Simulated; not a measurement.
# Quasiparticle gap of BiAs (buckled honeycomb monolayer), part 2 of 2

How far does one-shot GW move the PBEsol gap of BiAs (buckled honeycomb monolayer)?

PBEsol, then G0W0 on it, plane waves, PAW. Known limits of the many-body steps: not at the basis limit; coarse mesh for a sheet; no spin-orbit coupling.

So far. Step 3 (Bands along the symmetry lines): The gap is direct, at Γ.

## (4) The quasiparticle correction

Now the one-shot GW correction: screening in the RPA, then the self-energy of the levels asked for. This step takes PAW set soft_1 files.

This step: G0W0 on PBEsol, plane waves, PAW; PAW set soft_1.

input.yaml reads:

```yaml
crystal:
  lattice:
    - [3.9304314177, 0.0, 0.0]
    - [-1.9652157088, 3.4038534556, 0.0]
    - [0.0, 0.0, 26.3]
  atoms:
    - { symbol: As, position: [0.3333333333, 0.6666666667, 0.4706278333] }
    - { symbol: Bi, position: [0.6666666667, 0.3333333333, 0.5293721667] }
  periodic: [true, true, false]
kpoints:
  mp_grid: { grid: [6, 6, 1] }
hamiltonian:
  xc: pbesol
  pseudopotentials: { kind: paw, paw: { folder: soft_1 }, xc_functional: pbe }
scf:
  occupations: { method: fixed }
  convergence: { dr2_threshold: 1.0e-10 }
gw:
  n_empty_bands: 682
  ecut_chi: 90.0
  qp_bands: [v2, c2]
  qp_kpoints: band_edges
  screening: { model: contour_deformation }
```

Command:

```bash
$ dft run input.yaml --threads 4 --pin off --max-ram 17510MiB --backend cpu --events-out ev --progress --plain --runs-dir out
```

Numbers of over 12 decimals in the logs are rounded to 6 here.

Output:

```text
[...]
Crystal: 2 atoms, lattice volume = 351.858 Å³
Basis set: ecut = 420 eV, 6951 PW (Γ)
Bands: 19, of which v1, the nominal top of the filled ones, is band 15 counted from 1 (14 counted from 0)
Symmetry: 6 space group operations
[...]
k-points: 7 of 36 (time reversal used)
[...]
SCF iter   1: F=—  HF=-17057.313655 eV  |F-HF|=—  |Δ(HF+E_count)|=         —  Δρ=1.10e-2  dr2=1.69e0  ethr=3.10e-3  ⟨swp⟩=7.0  Hψ=736  notcnv=0  defer=11
[...]
SCF iter  13: F=-17057.076472 eV  HF=-17057.076472 eV  |F-HF|=2.91e-11  |Δ(HF+E_count)|=  7.28e-12  Δρ=3.17e-8  dr2=2.54e-11  ethr=1.00e-12  ⟨swp⟩=3.0  Hψ=306  notcnv=0
SCF 1 converged in 13 iterations: F = -17057.076472 eV  dr2 = 2.54e-11
[...]
G₀W₀ screening: q 1/7
[... further progress lines ...]
SCF converged after 13 iterations
Free energy (F): -17057.076472 eV
[...]
Internal energy: -17057.076472 eV  (E = F + TS)
E sigma→0 (E₀):  -17057.076472 eV
Fermi energy:    -4.768903 eV
[...]
--- Band table (eV; the first three rows and the last of 7) ---
  k-point 0: bands = [... 11 lower, -12.5390, -5.4841, -4.7689, -4.7689, -3.6510, -1.4671, -1.4671, -0.7591]
  k-point 1: bands = [... 11 lower, -12.5989, -6.7059, -5.3841, -5.3180, -3.0379, -1.5827 (-1.5827°), -1.0388, -0.3208]
  k-point 2: bands = [... 11 lower, -13.1745, -8.0513, -6.0886, -5.7855, -3.5323, -1.5205, -0.7855, 0.4924]
  k-point 6: bands = [... 11 lower, -14.5921, -8.5582, -6.8719, -6.7284, -3.1696, -1.3249, -0.7135, 2.2116]
  ° read free of the cell's end (the report's vacuum.weakly_bound_levels)
--- G₀W₀: contour deformation, 7 samples at zero and on the imaginary axis and 2 off it, 36 q-points, 682 empty bands' worth ---
  eigenvalues of the whole cell's RPA ε∞ on this k-mesh (on a slab, of 1 + 4πα/V) = 1.1550, 5.9978, 5.9978; static W/v taken at q = 0 is 0.394066
  gw.qp_kpoints: band_edges: 6 of 7 stored k-points solved, in 1 pass; an edge of the gap read off the rows below is read off those points alone
    valence top: of the k-points left out ik 4 came nearest to being solved in a further pass, in band 15 (counted from 1, as in the quasiparticle table): it holds the edge there only if its correction is more favourable than any solved in that band by at least 0.635 eV; those differ by 0.100 eV
    conduction bottom: of the k-points left out ik 4 came nearest to being solved in a further pass, in band 16 (counted from 1, as in the quasiparticle table): it holds the edge there only if its correction is more favourable than any solved in that band by at least 0.893 eV; those differ by 0.106 eV
    ik  band        ε_KS         Σx   Σc(E_QP)       V_xc       Z   E_QP_lin       E_QP  E_QP is
     0    14     -4.7689   -15.6059     0.6731   -14.5656  0.6884    -5.1458    -5.1361  root
     0    15     -4.7689   -15.6059     0.6731   -14.5656  0.6884    -5.1458    -5.1361  root
     0    16     -3.6510    -9.1026    -3.0944   -12.5417  0.7116    -3.2979    -3.3063  root
     0    17     -1.4671    -9.6090    -3.8361   -13.8308  0.6638    -1.0785    -1.0816  root
     1    14     -5.3841   -13.5642     1.1467   -11.9141  0.6767    -5.9096    -5.8874  root
     1    15     -5.3180   -15.4351     0.8811   -14.1660  0.6844    -5.7175    -5.7060  root
     1    16     -3.0379    -8.7732    -3.2023   -12.2966  0.7007    -2.7093    -2.7168  root
     1    17     -1.5827    -8.1423    -3.5341   -11.9821  0.7023    -1.2690    -1.2770  root
     2    14     -6.0886   -15.4155     1.2523   -13.7436  0.6759    -6.5241    -6.5081  root
     2    15     -5.7855   -14.5631     1.1928   -12.9223  0.6719    -6.2506    -6.2335  root
     2    16     -3.5323    -7.9654    -2.9743   -11.1788  0.7040    -3.2895    -3.2933  root
     2    17     -1.5205    -7.1769    -3.7389   -11.1836  0.6782    -1.2478    -1.2528  root
     3    14     -6.4444   -14.3454     1.4903   -12.3955  0.6569    -6.9259    -6.9040  root
     3    15     -6.3932   -15.4303     1.4031   -13.5964  0.6697    -6.8393    -6.8240  root
     3    16     -3.1556    -8.3828    -3.2516   -11.9130  0.6974    -2.8715    -2.8771  root
     3    17     -2.0718    -7.1056    -3.4160   -10.7546  0.6910    -1.8310    -1.8386  root
     5    14     -7.2351   -14.8055     1.8348   -12.5343  0.6459    -7.6907    -7.6714  root
     5    15     -6.1214   -14.7721     1.3714   -12.9473  0.6665    -6.5944    -6.5748  root
     5    16     -2.6630    -7.9219    -3.2847   -11.4681  0.6893    -2.3962    -2.4015  root
     5    17     -1.7450    -7.6091    -3.6462   -11.5413  0.6828    -1.4530    -1.4590  root
     6    14     -6.8719   -14.9848     1.8127   -12.7530  0.6318    -7.3079    -7.2910  root
     6    15     -6.7284   -14.9004     1.6210   -12.8121  0.6570    -7.2153    -7.1957  root
     6    16     -3.1696    -7.4370    -3.1594   -10.8483  0.6980    -2.9133    -2.9177  root
     6    17     -1.3249    -7.3815    -3.8773   -11.5136  0.6522    -1.0645    -1.0702  root
```

Wall time 3.6 min (4 threads of Intel Xeon 6975P-C (Granite Rapids), shared host); peak memory 8.3 GiB.

This step gave:

| Item | Value |
| --- | --- |
| bands summed | 697 |
| plane waves in the screening matrix | 611 |
| q-points in the mesh | 36 |
| G0W0 gap on the mesh | 1.830 eV |
| k of the valence top | 0, 0, 0 |
| k of the conduction bottom | 0, 0, 0 |
| starting gap on the mesh | 1.118 eV |
| Z at the valence top | 0.6884 |
| Z at the conduction bottom | 0.7116 |
| least direct G0W0 gap on the computed points | 1.830 eV |

The gap on the mesh goes from 1.12 eV to 1.83 eV, a correction of +0.71 eV. Between the two edge states, bare exchange in place of the xc potential would open the gap by 4.48 eV, and correlation takes back 3.77 eV.

Limits: finite bands, cutoff and mesh; coarse mesh for a sheet; no spin-orbit coupling. v1 is the top filled band, c1 the lowest empty one. The levels before and after the correction (eV, zero at the valence-band top of each column):

```
           conduction bottom  valence top
Kohn-Sham               1.12         0.00
     G0W0               1.83         0.00
```

```
             level  occupation  energy (eV)
Kohn-Sham  Γ v2-v1           2        0.000
Kohn-Sham     Γ c1           0        1.118
Kohn-Sham     Γ c2           0        3.302
     G0W0  Γ v2-v1           2        0.000
     G0W0     Γ c1           0        1.830
     G0W0     Γ c2           0        4.055
```

The parts of the quasiparticle energy at the two band edges (eV; QP = start + Σx + Σc − Vxc):

```
 run               edge  start      Σx     Σc     Vxc     Z     QP
G0W0        valence top  -4.77  -15.61   0.67  -14.57  0.69  -5.14
G0W0  conduction bottom  -3.65   -9.10  -3.09  -12.54  0.71  -3.31
```

## (5) What spin-orbit coupling does to the gap

Spin-orbit coupling can split or shift the edges; a non-collinear run measures by how much.

This step: DFT, PBEsol with spin-orbit coupling, plane waves, PAW; PAW set soft_1.

input.yaml reads:

```yaml
crystal:
  lattice:
    - [3.9304314177, 0.0, 0.0]
    - [-1.9652157088, 3.4038534556, 0.0]
    - [0.0, 0.0, 26.3]
  atoms:
    - { symbol: As, position: [0.3333333333, 0.6666666667, 0.4706278333] }
    - { symbol: Bi, position: [0.6666666667, 0.3333333333, 0.5293721667] }
  periodic: [true, true, false]
kpoints:
  mp_grid: { grid: [6, 6, 1] }
  band_path:
    path:
      - [0, 0, 0]
      - [0.5, 0, 0]
      - [0.3333333333333, 0.3333333333333, 0]
      - [0, 0, 0]
    npoints: 10
hamiltonian:
  xc: pbesol
  pseudopotentials: { kind: paw_fr, paw: { folder: soft_1 }, xc_functional: pbe }
scf:
  occupations: { method: fermi_dirac, width: 0.02 }
  n_extra_bands: 8
magnetization:
  noncollinear: true
  spin_orbit: true
output:
  eigenvalues: true
  forces: true
  stress: true
  write_density: true
  write_potential: true
  elf: true
  volumetric_format: npy
```

Output:

```text
[...]
non-collinear run that drives no moment, with spin-orbit: no starting moment large enough to seed its density (crystal.atoms[].spin), no starting occupations that ask for one, no magnetisation constraint and no magnetic field, so the semilocal B_xc is pinned to zero
Crystal: 2 atoms, lattice volume = 351.858 Å³
Basis set: ecut = 420 eV, 6951 PW (Γ), exchange–correlation on 54×54×360 points (8 copies of the dense FFT grid, shifted against one another)
Bands: 38, of which v1, the nominal top of the filled ones, is band 30 counted from 1 (29 counted from 0)
Symmetry: 6 space group operations + 6 with time reversal
[...]
k-points: 7 of 36 (time reversal used)
Projection manifold: j_resolved (fully-relativistic pseudo-atomic orbitals)
[...]
SCF iter   1: F=—  HF=-17098.275941 eV  |F-HF|=—  |Δ(HF+E_count)|=         —  Δρ=9.99e-3  dr2=1.17e0  dr2_m=0.00e0 (ungated)  ethr=3.10e-3  |M|=0.00e0 ∫|m|=0.00e0 μB  |m|>n=0.0e0 m-floor=0.0e0 τ_xc=0.0e0  β_m=0.30  ⟨swp⟩=17.9  Hψ=2134  notcnv=0
[...]
SCF iter   9: F=-17098.089151 eV  HF=-17098.089151 eV  |F-HF|=3.50e-9  |Δ(HF+E_count)|=   8.58e-8  Δρ=1.32e-6  dr2=8.34e-9  dr2_m=0.00e0 (ungated)  ethr=3.33e-10  |M|=0.00e0 ∫|m|=0.00e0 μB  |m|>n=0.0e0 m-floor=0.0e0 τ_xc=0.0e0  ⟨swp⟩=29.0  Hψ=2805  notcnv=0
SCF 1 converged in 9 iterations: F = -17098.089151 eV  dr2 = 8.34e-9
[...]
SCF converged after 9 iterations
Magnetization: |M| = 0.0000 μB,  M = (+0.0000, +0.0000, +0.0000) μB
Absolute magnetization: 0.0000 μB (∫|m|)
  site 0: m = (+0.0000, +0.0000, +0.0000) μB, |m| = 0.0000 μB  (R = 1.13 Å)
  site 1: m = (+0.0000, +0.0000, +0.0000) μB, |m| = 0.0000 μB  (R = 1.13 Å)
Free energy (F): -17098.089151 eV
[...]
Internal energy: -17098.089151 eV  (E = F + TS)
E sigma→0 (E₀):  -17098.089151 eV
Fermi energy:    -4.078906 eV
[...]
--- Forces (eV/Å), atoms counted from 1 ---
  atom   1  As     0.00000000    -0.00000000    -0.04940461
  atom   2  Bi     0.00000000     0.00000000     0.04941144
  max |Σ_I F_I| component: 6.83e-6 eV/Å
--- 2D stress c σ (N/m, compression-positive) ---
        0.192644      -0.000000       0.000000
       -0.000000       0.192644       0.000000
        0.000000       0.000000       0.000000
  P = ½ c Tr σ = 0.1926 N/m
--- Band table (eV; the first three rows and the last of 7) ---
  k-point 0: bands = [... 26 lower, -4.8708, -4.8708, -4.4489, -4.4489, -3.6906, -3.6906, -2.0240 (-2.0240°), -2.0240 (-2.0240°), ... 4 higher]
  k-point 1: bands = [... 26 lower, -5.8709, -5.4824, -5.0395, -5.0348, -3.1691, -3.0201, -2.0215 (-2.0215°), -1.4025 (-1.4025°), ... 4 higher]
  k-point 2: bands = [... 26 lower, -6.5514, -6.1538, -5.6040, -5.5177, -3.6767, -3.3538, -1.8430, -1.3105, ... 4 higher]
  k-point 6: bands = [... 26 lower, -7.4437, -6.6251, -6.6177, -6.5537, -3.3610, -2.9483, -1.6797, -1.0578, ... 4 higher]
  ° read free of the cell's end (the report's vacuum.weakly_bound_levels)
```

Elapsed: 10 s, on 4 threads; peak memory 1.4 GiB; 39 s of CPU time.

Numbers from this step:

```
filled bands                    : 30
gap                             : 0.7480 eV
valence top at                  : Γ
conduction bottom at            : k = (0.300, 0.000, 0.000)
least direct gap                : 0.7584 eV
cell height                     : 26.3 Å
thickness between outer atoms   : 1.545 Å
ionisation potential (top face) : 3.983 eV
electron affinity (top face)    : 3.235 eV
```

The gap stands −0.37 eV against PBEsol, and the conduction bottom moves to (0.300, 0.000, 0.000).

With spin-orbit coupling the PBEsol gap goes from 1.118 eV to 0.748 eV, a change of −0.370 eV, read at the same corners and edge points and on the mesh. Added to the G0W0 gap, 1.830 eV, it gives 1.460 eV.

## (6) Outcome

```yaml
pbesol_gap: 1.12 eV, direct
g0w0_gap_on_the_mesh: 1.83 eV, from k = Γ to k = Γ
with_the_spin_orbit_change: 1.46 eV
gw_settings: 6×6×1 mesh, 682 empty bands, screening to 90 eV, PAW set soft_1 files
known_limits: not at the basis limit; coarse mesh for a sheet
```

G0W0 changes the gap by +0.71 eV, from 1.12 eV to 1.83 eV on the mesh: the valence edge shifts by −0.37 eV and the conduction edge by +0.34 eV on the run's own scale; in a sheet such absolute shifts are far from their band limit. Z is 0.69 and 0.71 at the edges. The GW step took 3.6 min, about 103 times the 2.1 s of the PBEsol step. The run is at finite bands, cutoff and mesh; with a second rung (697 bands and 90 eV gave 1.83 eV, 1268 bands and 135 eV 1.84 eV), a line in one over the bands estimates the limit at 1.84 eV on this mesh. The coupling also moves a band edge to another k point, so its change of the gap does not carry over to G0W0 exactly. The mesh in the plane is coarse for a sheet; gap and any exciton binding can still move on denser ones.

[Paths, hosts, dates, memory and timing lines, banners, echoed tables and standing remarks are left out of the program output.]

[Logs are printed without paths, hosts, clocks, repeated set-up lines and the standing remarks that a program may print on its own settings, such as how far it seeks lower states.]

[Runs of the session that timed out or met a known fault of the program may be left out.]

[Cells called generated may have been cut or substituted from an entry of the Crystallography Open Database or the Materials Project.]

[Hosts, paths, dates, database ids (printed as entryN), source tags and the programs' standing remarks are cut or masked in the printed files.]
